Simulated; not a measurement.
# How the conductance of NiSi2/CaF2/NiSi2 changes with thickness, part 6 of 6

Aim: the conductance of NiSi2/CaF2/NiSi2 junctions as the barrier thickens. Both electrodes are NiSi2 fluorite(111); the barrier is CaF2 fluorite(111) (whole trilayers). In the first transport cell, after relaxation, the nearest pair of electrode and barrier is Si–F at 2.84 Å, along the normal, too long for a bond, at the lower face and Si–F at 2.84 Å, along the normal, too long for a bond, at the upper one. A gap without bonds adds to the barrier. All share a net of side 3.84 Å, which strains the lower electrode by +0.0 % and the barrier by -1.4 %, against typed lattice constants near PBE's. The first steps treat the bulk electrodes alone.

PBE DFT, plane waves, PAW files (the session's first sound run).

So far, transmission at the Fermi level (a spin, zone mean): step 4 (the open system: T(E)) 5.1e-7; step 5 (conductance on a fine mesh, atomic planes in the barrier 6, gap between the …) 1.8e-5; step 6 (conductance, 59 atoms) 3.7e-7. Also channels of the lower lead: step 4 1.16; step 6 1.04.

### 8. Conductance on a fine mesh, atomic planes in the barrier 18, gap between the electrodes 23.39 Å

Level of this step: PBE DFT, plane waves, PAW files; ballistic transmission by layer matching between semi-infinite leads.

System of this step: NiSi2/CaF2/NiSi2. The cell holds 68 atoms: 34 Si, 16 Ni, 12 F and 6 Ca. Cell: a = 3.840 Å, b = 3.840 Å, c = 87.670 Å, α = 90.0°, β = 90.0°, γ = 120.0°. Regions: left electrode, 25 atoms (17 Si and 8 Ni); barrier, 18 atoms (12 F and 6 Ca); right electrode, 25 atoms (17 Si and 8 Ni). Vacuum lies along c.

Barrier layers are added or taken out in the middle, and the relaxed faces stay.

input.yaml

```yaml
crystal:
  lattice:
    - [3.84, 0.0, 0.0]
    - [-1.92, 3.3255375505, 0.0]
    - [0.0, 0.0, 87.6702598612]
  atoms:
    - { symbol: Si, position: [0.0, 0.0, 0.0798446362] }
    - { symbol: Si, position: [0.66666667, 0.33333333, 0.0976581715] }
    - { symbol: Ni, position: [0.0, 0.0, 0.1067891428] }
    - { symbol: Si, position: [0.33333333, 0.66666667, 0.115920114] }
    - { symbol: Si, position: [0.0, 0.0, 0.1337336494] }
    - { symbol: Ni, position: [0.33333333, 0.66666667, 0.1428646206] }
    - { symbol: Si, position: [0.66666667, 0.33333333, 0.1519955918] }
    - { symbol: Si, position: [0.33333333, 0.66666667, 0.1698091272] }
    - { symbol: Ni, position: [0.66666667, 0.33333333, 0.1789400984] }
    - { symbol: Si, position: [0.0, 0.0, 0.1880710697] }
    - { symbol: Si, position: [0.66666667, 0.33333333, 0.205884605] }
    - { symbol: Ni, position: [0.0, 0.0, 0.2150155763] }
    - { symbol: Si, position: [0.33333333, 0.66666667, 0.2241465475] }
    - { symbol: Si, position: [0.0, 0.0, 0.2419600829] }
    - { symbol: Ni, position: [0.33333333, 0.66666667, 0.2510910541] }
    - { symbol: Si, position: [0.66666667, 0.33333333, 0.2602220253] }
    - { symbol: Si, position: [0.33333333, 0.66666667, 0.2780355607] }
    - { symbol: Ni, position: [0.66666667, 0.33333333, 0.2871665319] }
    - { symbol: Si, position: [0.0, 0.0, 0.2962975032] }
    - { symbol: Si, position: [0.66666667, 0.33333333, 0.3141110386] }
    - { symbol: Ni, position: [0.0, 0.0, 0.3232420098] }
    - { symbol: Si, position: [0.33333333, 0.66666667, 0.332372981] }
    - { symbol: Si, position: [0.0, 0.0, 0.3501865164] }
    - { symbol: Ni, position: [0.33333333, 0.66666667, 0.3593174876] }
    - { symbol: Si, position: [0.66666667, 0.33333333, 0.3665964713] }
    - { symbol: F, position: [0.66666667, 0.33333333, 0.3990246836] }
    - { symbol: Ca, position: [0.0, 0.0, 0.4082651612] }
    - { symbol: F, position: [0.33333333, 0.66666667, 0.4176279494] }
    - { symbol: F, position: [0.0, 0.0, 0.4356536753] }
    - { symbol: Ca, position: [0.33333333, 0.66666667, 0.4449804058] }
    - { symbol: F, position: [0.66666667, 0.33333333, 0.4543080482] }
    - { symbol: F, position: [0.33333333, 0.66666667, 0.4723331823] }
    - { symbol: Ca, position: [0.66666667, 0.33333333, 0.4816599128] }
    - { symbol: F, position: [0.0, 0.0, 0.4909875553] }
    - { symbol: F, position: [0.66666667, 0.33333333, 0.5090126894] }
    - { symbol: Ca, position: [0.0, 0.0, 0.5183394199] }
    - { symbol: F, position: [0.33333333, 0.66666667, 0.5276670623] }
    - { symbol: F, position: [0.0, 0.0, 0.5456921964] }
    - { symbol: Ca, position: [0.33333333, 0.66666667, 0.5550189269] }
    - { symbol: F, position: [0.66666667, 0.33333333, 0.5643465694] }
    - { symbol: F, position: [0.33333333, 0.66666667, 0.5823717034] }
    - { symbol: Ca, position: [0.66666667, 0.33333333, 0.5917351328] }
    - { symbol: F, position: [0.0, 0.0, 0.6009750211] }
    - { symbol: Si, position: [0.0, 0.0, 0.6334034957] }
    - { symbol: Ni, position: [0.33333333, 0.66666667, 0.6406825124] }
    - { symbol: Si, position: [0.66666667, 0.33333333, 0.6498134836] }
    - { symbol: Si, position: [0.33333333, 0.66666667, 0.667627019] }
    - { symbol: Ni, position: [0.66666667, 0.33333333, 0.6767579902] }
    - { symbol: Si, position: [0.0, 0.0, 0.6858889614] }
    - { symbol: Si, position: [0.66666667, 0.33333333, 0.7037024968] }
    - { symbol: Ni, position: [0.0, 0.0, 0.7128334681] }
    - { symbol: Si, position: [0.33333333, 0.66666667, 0.7219644393] }
    - { symbol: Si, position: [0.0, 0.0, 0.7397779747] }
    - { symbol: Ni, position: [0.33333333, 0.66666667, 0.7489089459] }
    - { symbol: Si, position: [0.66666667, 0.33333333, 0.7580399171] }
    - { symbol: Si, position: [0.33333333, 0.66666667, 0.7758534525] }
    - { symbol: Ni, position: [0.66666667, 0.33333333, 0.7849844237] }
    - { symbol: Si, position: [0.0, 0.0, 0.794115395] }
    - { symbol: Si, position: [0.66666667, 0.33333333, 0.8119289303] }
    - { symbol: Ni, position: [0.0, 0.0, 0.8210599016] }
    - { symbol: Si, position: [0.33333333, 0.66666667, 0.8301908728] }
    - { symbol: Si, position: [0.0, 0.0, 0.8480044082] }
    - { symbol: Ni, position: [0.33333333, 0.66666667, 0.8571353794] }
    - { symbol: Si, position: [0.66666667, 0.33333333, 0.8662663506] }
    - { symbol: Si, position: [0.33333333, 0.66666667, 0.884079886] }
    - { symbol: Ni, position: [0.66666667, 0.33333333, 0.8932108572] }
    - { symbol: Si, position: [0.0, 0.0, 0.9023418285] }
    - { symbol: Si, position: [0.66666667, 0.33333333, 0.9201553638] }
kpoints:
  mp_grid: { grid: [8, 8, 1] }
scf:
  occupations: { method: fermi_dirac, width: 0.1 }
  max_iter: 150
hamiltonian:
  xc: pbe
output:
  transmission:
    kmesh: [24, 24]
    e_range: [-0.26, 0.27]
    de: 0.0375
    leads: [[10, 13], [54, 57]]
```

The run is started by

```
dft run input.yaml --threads 8 --pin off --max-ram 24576MiB --backend cpu --events-out ev --progress --plain --runs-dir out
```

Numbers of over 12 decimals in the logs are rounded to 6 here.

The program printed:

```text
[...]
Crystal: 68 atoms, lattice volume = 1119.555 Å³
Basis set: ecut = 420 eV, 21773 PW (Γ)
Bands: 352, of which v1, the nominal top of the filled ones, is band 284 counted from 1 (283 counted from 0)
Symmetry: 12 space group operations
[...]
k-points: 10 of 64
[...]
channels       : 1.039931e0 a spin
[...]
slowest decay  : 0.0402 /Å at (0.2083, 0.1667)
[...]
filled         : 13.7 meV under the level at which it is neutral
    channels       : 1.039931e0 a spin
[...]
slowest decay  : 0.0402 /Å at (0.2083, 0.1667)
  junction   : crystal 0 to crystal 1, 20.43 to 67.24 Å
    transmission   : 5.618600e-12 a spin
[...]
resistance     : 2.8104e8 Ω µm² beyond half of each lead's own
[key lines of the parts left out:]
SCF converged after 10 iterations
Free energy (F): -135704.480296 eV
Fermi energy:    8.540203 eV
```

Run time: 4.6 min. Hardware: 8 threads of Arm Neoverse V2, shared host; peak memory 14 GiB; 30 min of CPU time.

One spin. Transmission, zone mean against energy, zero at the Fermi level:

```
energy (eV)  transmission, zone mean
     -0.260                  2.0e-12
     -0.223                  2.0e-12
     -0.185                  2.2e-12
     -0.147                  2.8e-12
     -0.110                  3.2e-12
     -0.072                  3.9e-12
     -0.035                  5.5e-12
      0.003                  5.6e-12
      0.040                  6.2e-12
      0.077                  7.7e-12
      0.115                  1.0e-11
      0.152                  1.3e-11
      0.190                  1.5e-11
      0.228                  1.9e-11
      0.265                  2.3e-11
```

G = 3558 S/m² (1/G = 2.8e8 Ω µm²), 6.4e-4 times the step before of this kind. The largest error estimate is 35 %, from the mesh across the current. In the worse lead the potential repeats within 12 meV, which the program lets pass, though it still puts 30 % of error on the junction's conductance through them.

### 9. Conductance, atomic planes in the barrier 21, gap between the electrodes 26.61 Å

System of this step: NiSi2/CaF2/NiSi2. The cell holds 71 atoms: 34 Si, 16 Ni, 14 F and 7 Ca. Its edges and angles: a = 3.840 Å, b = 3.840 Å, c = 90.886 Å, α = 90.0°, β = 90.0°, γ = 120.0°. Regions: left electrode, 25 atoms (17 Si and 8 Ni); barrier, 21 atoms (14 F and 7 Ca); right electrode, 25 atoms (17 Si and 8 Ni). Vacuum lies along c.

Barrier layers are added or taken out in the middle, and the relaxed faces stay.

input.yaml

```yaml
crystal:
  lattice:
    - [3.84, 0.0, 0.0]
    - [-1.92, 3.3255375505, 0.0]
    - [0.0, 0.0, 90.8859617756]
  atoms:
    - { symbol: Si, position: [0.0, 0.0, 0.0770195954] }
    - { symbol: Si, position: [0.66666667, 0.33333333, 0.0942028572] }
    - { symbol: Ni, position: [0.0, 0.0, 0.1030107589] }
    - { symbol: Si, position: [0.33333333, 0.66666667, 0.1118186606] }
    - { symbol: Si, position: [0.0, 0.0, 0.1290019224] }
    - { symbol: Ni, position: [0.33333333, 0.66666667, 0.1378098242] }
    - { symbol: Si, position: [0.66666667, 0.33333333, 0.1466177259] }
    - { symbol: Si, position: [0.33333333, 0.66666667, 0.1638009877] }
    - { symbol: Ni, position: [0.66666667, 0.33333333, 0.1726088895] }
    - { symbol: Si, position: [0.0, 0.0, 0.1814167912] }
    - { symbol: Si, position: [0.66666667, 0.33333333, 0.198600053] }
    - { symbol: Ni, position: [0.0, 0.0, 0.2074079547] }
    - { symbol: Si, position: [0.33333333, 0.66666667, 0.2162158565] }
    - { symbol: Si, position: [0.0, 0.0, 0.2333991183] }
    - { symbol: Ni, position: [0.33333333, 0.66666667, 0.24220702] }
    - { symbol: Si, position: [0.66666667, 0.33333333, 0.2510149217] }
    - { symbol: Si, position: [0.33333333, 0.66666667, 0.2681981836] }
    - { symbol: Ni, position: [0.66666667, 0.33333333, 0.2770060853] }
    - { symbol: Si, position: [0.0, 0.0, 0.285813987] }
    - { symbol: Si, position: [0.66666667, 0.33333333, 0.3029972488] }
    - { symbol: Ni, position: [0.0, 0.0, 0.3118051506] }
    - { symbol: Si, position: [0.33333333, 0.66666667, 0.3206130523] }
    - { symbol: Si, position: [0.0, 0.0, 0.3377963141] }
    - { symbol: Ni, position: [0.33333333, 0.66666667, 0.3466042158] }
    - { symbol: Si, position: [0.66666667, 0.33333333, 0.3536256565] }
    - { symbol: F, position: [0.66666667, 0.33333333, 0.3849065028] }
    - { symbol: Ca, position: [0.0, 0.0, 0.3938200364] }
    - { symbol: F, position: [0.33333333, 0.66666667, 0.402851553] }
    - { symbol: F, position: [0.0, 0.0, 0.4202394976] }
    - { symbol: Ca, position: [0.33333333, 0.66666667, 0.4292362324] }
    - { symbol: F, position: [0.66666667, 0.33333333, 0.4382338468] }
    - { symbol: F, position: [0.33333333, 0.66666667, 0.4556212205] }
    - { symbol: Ca, position: [0.66666667, 0.33333333, 0.4646179553] }
    - { symbol: F, position: [0.0, 0.0, 0.4736155696] }
    - { symbol: F, position: [0.66666667, 0.33333333, 0.4910029434] }
    - { symbol: Ca, position: [0.0, 0.0, 0.4999996782] }
    - { symbol: F, position: [0.33333333, 0.66666667, 0.5089972925] }
    - { symbol: F, position: [0.0, 0.0, 0.5263846663] }
    - { symbol: Ca, position: [0.33333333, 0.66666667, 0.5353814011] }
    - { symbol: F, position: [0.66666667, 0.33333333, 0.5443790154] }
    - { symbol: F, position: [0.33333333, 0.66666667, 0.5617663892] }
    - { symbol: Ca, position: [0.66666667, 0.33333333, 0.570763124] }
    - { symbol: F, position: [0.0, 0.0, 0.5797607383] }
    - { symbol: F, position: [0.66666667, 0.33333333, 0.5971481121] }
    - { symbol: Ca, position: [0.0, 0.0, 0.6061802472] }
    - { symbol: F, position: [0.33333333, 0.66666667, 0.6150932123] }
    - { symbol: Si, position: [0.33333333, 0.66666667, 0.6463743116] }
    - { symbol: Ni, position: [0.66666667, 0.33333333, 0.6533957842] }
    - { symbol: Si, position: [0.0, 0.0, 0.6622036859] }
    - { symbol: Si, position: [0.66666667, 0.33333333, 0.6793869477] }
    - { symbol: Ni, position: [0.0, 0.0, 0.6881948494] }
    - { symbol: Si, position: [0.33333333, 0.66666667, 0.6970027512] }
    - { symbol: Si, position: [0.0, 0.0, 0.714186013] }
    - { symbol: Ni, position: [0.33333333, 0.66666667, 0.7229939147] }
    - { symbol: Si, position: [0.66666667, 0.33333333, 0.7318018164] }
    - { symbol: Si, position: [0.33333333, 0.66666667, 0.7489850783] }
    - { symbol: Ni, position: [0.66666667, 0.33333333, 0.75779298] }
    - { symbol: Si, position: [0.0, 0.0, 0.7666008817] }
    - { symbol: Si, position: [0.66666667, 0.33333333, 0.7837841435] }
    - { symbol: Ni, position: [0.0, 0.0, 0.7925920453] }
    - { symbol: Si, position: [0.33333333, 0.66666667, 0.801399947] }
    - { symbol: Si, position: [0.0, 0.0, 0.8185832088] }
    - { symbol: Ni, position: [0.33333333, 0.66666667, 0.8273911105] }
    - { symbol: Si, position: [0.66666667, 0.33333333, 0.8361990123] }
    - { symbol: Si, position: [0.33333333, 0.66666667, 0.8533822741] }
    - { symbol: Ni, position: [0.66666667, 0.33333333, 0.8621901758] }
    - { symbol: Si, position: [0.0, 0.0, 0.8709980776] }
    - { symbol: Si, position: [0.66666667, 0.33333333, 0.8881813394] }
    - { symbol: Ni, position: [0.0, 0.0, 0.8969892411] }
    - { symbol: Si, position: [0.33333333, 0.66666667, 0.9057971428] }
    - { symbol: Si, position: [0.0, 0.0, 0.9229804046] }
kpoints:
  mp_grid: { grid: [8, 8, 1] }
scf:
  occupations: { method: fermi_dirac, width: 0.1 }
  max_iter: 150
hamiltonian:
  xc: pbe
output:
  transmission:
    kmesh: [24, 24]
    e_range: [-0.26, 0.27]
    de: 0.0375
    leads: [[10, 13], [57, 60]]
```

The program printed:

```text
[...]
Crystal: 71 atoms, lattice volume = 1160.620 Å³
Basis set: ecut = 420 eV, 22599 PW (Γ)
Bands: 367, of which v1, the nominal top of the filled ones, is band 296 counted from 1 (295 counted from 0)
Symmetry: 12 space group operations
[...]
k-points: 10 of 64
[...]
channels       : 1.039931e0 a spin
[...]
slowest decay  : 0.0400 /Å at (0.2083, 0.1667)
[...]
filled         : 13.9 meV under the level at which it is neutral
    channels       : 1.039931e0 a spin
[...]
slowest decay  : 0.0400 /Å at (0.2083, 0.1667)
  junction   : crystal 0 to crystal 1, 20.43 to 70.45 Å
    transmission   : 1.508764e-13 a spin
[...]
resistance     : 1.0401e10 Ω µm² beyond half of each lead's own
[key lines of the parts left out:]
SCF converged after 10 iterations
Free energy (F): -139144.283499 eV
Fermi energy:    8.512135 eV
```

The job ended after 4.9 min (8 threads; peak memory 14 GiB).

One spin. The transmission, zone mean by energy, zero at the Fermi level:

```
energy (eV)  transmission, zone mean
     -0.260                  4.3e-14
     -0.223                  4.7e-14
     -0.185                  5.3e-14
     -0.147                  6.8e-14
     -0.110                  7.9e-14
     -0.072                  9.9e-14
     -0.035                  1.4e-13
      0.003                  1.5e-13
      0.040                  1.7e-13
      0.077                  2.2e-13
      0.115                  3.0e-13
      0.152                  3.8e-13
      0.190                  4.6e-13
      0.228                  6.0e-13
      0.265                  7.7e-13
```

G = 96.1 S/m² (1/G = 1.0e10 Ω µm²), 0.027 times the step before of this kind. The largest error estimate is 88 %, from the leads' potential steps. In the worse lead the potential repeats within 12 meV, which the program lets pass, though it still puts 88 % of error on the junction's conductance through them.

### 10. The series together

Times are for 8 threads of Arm Neoverse V2, shared host. The runs compared:

```
no.  gap between the electrodes (Å)  junction conductance (S/m²)  resistance-area product beyond the leads (Ω um²)     time  memory (GiB)
  1                           10.53                      1.12e10                                             89.48  3.7 min            11
  2                           13.74                       2.34e8                                              4281    4 min            12
  3                           16.96                      5527200                                            180920  4.2 min            13
  4                           23.39                         3558                                            2.81e8  4.6 min            14
  5                           26.61                        96.14                                           1.04e10  4.9 min            14
```

The runs together. The transmission, zone mean by energy, zero at the Fermi level:

```
energy (eV)   10.53   13.74   16.96    23.39    26.61
     -0.260  1.1e-5  2.2e-7  4.4e-9  2.0e-12  4.3e-14
     -0.223  1.1e-5  2.1e-7  4.3e-9  2.0e-12  4.7e-14
     -0.185  1.1e-5  2.1e-7  4.3e-9  2.2e-12  5.3e-14
     -0.147  1.2e-5  2.4e-7  5.2e-9  2.8e-12  6.8e-14
     -0.110  1.3e-5  2.6e-7  5.7e-9  3.2e-12  7.9e-14
     -0.072  1.4e-5  2.9e-7  6.6e-9  3.9e-12  9.9e-14
     -0.035  1.9e-5  4.0e-7  9.3e-9  5.5e-12  1.4e-13
      0.003  1.8e-5  3.7e-7  8.8e-9  5.6e-12  1.5e-13
      0.040  1.7e-5  3.6e-7  8.9e-9  6.2e-12  1.7e-13
      0.077  1.8e-5  4.1e-7  1.0e-8  7.7e-12  2.2e-13
      0.115  2.7e-5  5.1e-7  1.3e-8  1.0e-11  3.0e-13
      0.152  1.1e-4  9.6e-7  1.6e-8  1.3e-11  3.8e-13
      0.190  1.9e-4  1.2e-6  1.8e-8  1.5e-11  4.6e-13
      0.228  6.3e-5  8.4e-7  2.1e-8  1.9e-11  6.0e-13
      0.265  7.3e-5  1.0e-6  2.5e-8  2.3e-11  7.7e-13
```

### 11. Fit against thickness

This step: Fit of the logarithm of the conductance against the barrier's thickness, from PBE DFT, plane waves, PAW files.

No new run: the logarithm is fitted against the thickness.

Numbers from this step:

```
decay constant of the conductance : 1.15 Å⁻¹
r.m.s. misfit of ln G             : 0.08
```

From the end points alone, β = ln(1.12e+10 / 96.1) / 16.08 Å = 18.57 / 16.08 Å = 1.15 Å⁻¹. One end point carries an error estimate of 207 %; a factor of 3.1 on it would move β by 0.07 Å⁻¹.

### 12. Outcome

- 1/G at 10.5 Å gap: 89.5 Ω um²
- 1/G at 26.6 Å gap: 1.0e10 Ω um²
- decay constant β: 1.15 Å⁻¹

**Reading.** A fit of ln G against d gives β = 1.1 Å⁻¹, and step by step the slopes are 1.20, 1.16, 1.14 and 1.12 Å⁻¹. They agree within a fifth, so G falls as one exponential, by a factor of ten every 2.0 Å. At the Fermi level the layers of the barrier in the wide-window run (9 planes) hold from 4.3e-5 to 0.022 states an eV and atom. A semilocal functional narrows gaps, which tends to make the decay too slow. The program's largest error estimate on these conductances is 30202 %, from the leads' potential steps, in the run that gave 5.5e6 S/m², so that value may be off by a large factor, and what is derived from it shares the doubt. No spin-orbit coupling, phonons, disorder or image charges enter; the interfaces are ordered, one cell wide and lattice-matched by strain. Semilocal gaps are too small, which can bring a band edge of the barrier nearer to the Fermi level than it is.

[Logs are printed without paths, hosts, clocks, repeated set-up lines and the standing remarks that a program may print on its own settings, such as how far it seeks lower states.]

[Hosts, paths, dates, database ids (printed as entryN), source tags and the programs' standing remarks are cut or masked in the printed files.]
